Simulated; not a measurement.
The compound is OsBr2 (1T sheet).

The cell holds 3 atoms: 1 Os and 2 Br. Cell: a = 3.752 Å, b = 3.752 Å, c = 30.253 Å, α = 90.0°, β = 90.0°, γ = 120.0°. Vacuum lies along c.

```xyz
3
Lattice="0.0000 2.6529 2.6529 2.6529 -2.6529 0.0000 17.4666 17.4666 -17.4666" Properties=species:S:1:pos:R:3
Os    5.5502    5.5502   -5.5502
Br    8.0292    5.3762   -5.3762
Br    5.7242    5.7242   -3.0713
```

The structure was relaxed with LDA. The structure was generated from a model, not taken from a measurement. The runs that relaxed it are not among those shown. The program's search for lower electronic states was switched off, so nothing shows that the state found is the lowest. Spin-orbit coupling is left out unless a run names it. PAW set soft_2, made with PBE.

A constrained-RPA run (non-magnetic LDA; Os t2g, bands v3 to v1, 6×6×1 mesh, medium accuracy) builds 3 functions on bands 1.6 eV wide, with 6.0 electrons in the window. The bare on-site interaction is 10.9 eV and the bare J 0.40 eV.

Estimate U, U′ and J.

On the Os t2g shell, U = 2.58 eV (24 % of the bare value), U′ = 1.99 eV, J = 0.26 eV.

The parent state is non-magnetic and the interaction static (zero frequency); U depends on the window and the orbitals, so it belongs to this model alone. Spin-orbit coupling, which is strong for atoms this heavy, is left out.

Cost of the run (SCF and constrained RPA, LDA, OsBr2, 3 atoms, k-mesh 6×6×1, cutoff 420 eV, screening k-mesh 6×6×1): 2.1 min of wall time on 4 threads of Arm Neoverse V1, shared host.

[Paths, hosts, dates, memory and timing lines, banners, echoed tables and standing remarks are left out of the program output.]

[Logs are printed without paths, hosts, clocks, repeated set-up lines and the standing remarks that a program may print on its own settings, such as how far it seeks lower states.]

[Runs of the session that timed out or met a known fault of the program may be left out.]

[Hosts, paths, dates, database ids (printed as entryN), source tags and the programs' standing remarks are cut or masked in the printed files.]
